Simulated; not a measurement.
## In2Se2 3 layers, AB: dipole of the cell against applied field, fitted and tested on a withheld row

System: In2Se2 3 layers, AB, 6 Se and 6 In in the cell. Cell as run: a = 4.033, b = 4.033, c = 40.005 Å, angles 90.0, 90.0, 120.0°, 12 atoms. From the study “3-layer In2Se2 (AB) in a perpendicular field”.

Method: plane-wave DFT, PBE-D3(BJ), built-in PAW; response to a field along the normal, atoms held. The program's warnings: xc potential rough in thin density. Semilocal functionals give gaps that are too small, and excitons are not included. Spin-orbit coupling is left out, which matters for the bands of elements this heavy.

Results; the value marked ? is withheld:

| applied field (V/Å) | dipole of the cell (e·Å) |
| --- | --- |
| -0.4 | -0.689 |
| -0.3 | -0.516 |
| -0.2 | -0.344 |
| -0.1 | -0.172 |
| -0.05 | -0.086 |
| 0 | 0.000 |
| 0.05 | 0.086 |
| 0.1 | ? |
| 0.2 | 0.344 |
| 0.3 | 0.516 |
| 0.4 | 0.689 |

**Question.** What dipole of the cell should the row at applied field = 0.1 V/Å hold? Fit a suitable law to the other rows.

**Law.** In a weak field the induced dipole is proportional to the field, so the points should lie on a straight line whose intercept is the permanent dipole. In symbols, p = c0 + c1 F, with dipole of the cell in e·Å.

**Fit.** Least squares on 10 rows: the means are -0.01 for F and -0.0172 for the value; the sums about the means are Sxx = 0.594 and Sxy = 1.02248. So c1 = Sxy/Sxx = 1.72135 and c0 = -0.0172 − c1 × (-0.01) = 1.3468e-5.

| applied field (V/Å) | computed | fit | computed − fit |
| --- | --- | --- | --- |
| -0.4 | -0.689 | -0.6885 | -0.0005 |
| -0.3 | -0.516 | -0.5164 | 0.0004 |
| -0.2 | -0.344 | -0.3443 | 0.0003 |
| -0.1 | -0.172 | -0.1721 | 0.0001 |
| -0.05 | -0.086 | -0.0861 | 0.0001 |
| 0 | 0.000 | 0.0000 | 0.0000 |
| 0.05 | 0.086 | 0.0861 | -0.0001 |
| 0.2 | 0.344 | 0.3443 | -0.0003 |
| 0.3 | 0.516 | 0.5164 | -0.0004 |
| 0.4 | 0.689 | 0.6886 | 0.0004 |

The slope, 1.72 e Å²/V, is the response of the cell; times 14.40 eV Å it is a polarisability volume α of 24.8 Å³. Over the cell's area of 14.09 Å², 4πα/A = 22.1 Å, which in a slab model is d (1 − 1/ε).

**Prediction.** At applied field = 0.1 V/Å the law predicts 0.1721 e·Å. The computed value is 0.172 e·Å, within one unit of its last digit of the prediction. The row lies between fitted rows, so this is an interpolation. The miss is of the size of the rounding of the printed values.

Wall times in the study that this comes from, which may hold more runs than are used here (PBE-D3(BJ), InSe, 12 atoms, k-mesh 12×12×1, cutoff 420 eV), all on 4 threads of Arm Neoverse V1, shared host:

| run | runs | wall time |
| --- | --- | --- |
| SCF, bands and DOS | 1 | 1.8 min |
| SCF and bands | 10 | 1.9 to 2 min each |

[Hosts, paths, dates, database ids (printed as entryN), source tags and the programs' standing remarks are cut or masked in the printed files.]

[Maps of the electrostatic potential energy from the program leave out the sawtooth potential of an applied field or a dipole correction, so their vacuum need not be flat; planar profiles and work functions include it.]
